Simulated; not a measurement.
Planning a run of the program on MoSO (2H monolayer (Janus)). The input:

```yaml
crystal:
  lattice:
    - [3.0000149636, 0.0, 0.0]
    - [-1.5000074818, 2.5980891702, 0.0]
    - [0.0, 0.0, 28.8]
  atoms:
    - { symbol: Mo, position: [0.3333333333, 0.6666666667, 0.5083329186] }
    - { symbol: O, position: [0.6666666667, 0.3333333333, 0.5482210235] }
    - { symbol: S, position: [0.6666666667, 0.3333333333, 0.4517789765] }
  periodic: [true, true, false]
kpoints:
  mp_grid: { grid: [6, 6, 1] }
hamiltonian:
  xc: pbe
  pseudopotentials: { kind: paw, paw: { folder: soft_1 } }
scf:
  occupations: { method: fixed }
gw:
  n_empty_bands: 202
  ecut_chi: 54.0
  qp_bands: [v2, c2]
  qp_kpoints: band_edges
  screening: { model: contour_deformation }
```

```sh
dft run input.yaml --threads 4 --pin off --max-ram 17510MiB --backend cpu --events-out ev --progress --plain --runs-dir out
```

**Question.** How long will it take on 4 threads of Arm Neoverse V2, shared host, and how much memory?

It took 34 s; on shared hardware allow 17 s to 68 s. Peak host memory was 1.4 GiB. The sizes that set the cost: 4249 plane waves a state, 7 irreducible k points, 215 bands summed, 197 plane waves in the screening and 13 SCF cycles.

The screening grows as filled bands × empty bands × pairs of k points, times the square of the screening basis for the matrix.

[Paths, hosts, dates, memory and timing lines, banners, echoed tables and standing remarks are left out of the program output.]

[Logs are printed without paths, hosts, clocks, repeated set-up lines and the standing remarks that a program may print on its own settings, such as how far it seeks lower states.]

[Runs of the session that timed out or met a known fault of the program may be left out.]

[Cells called generated may have been cut or substituted from an entry of the Crystallography Open Database or the Materials Project.]

[Hosts, paths, dates, database ids (printed as entryN), source tags and the programs' standing remarks are cut or masked in the printed files.]
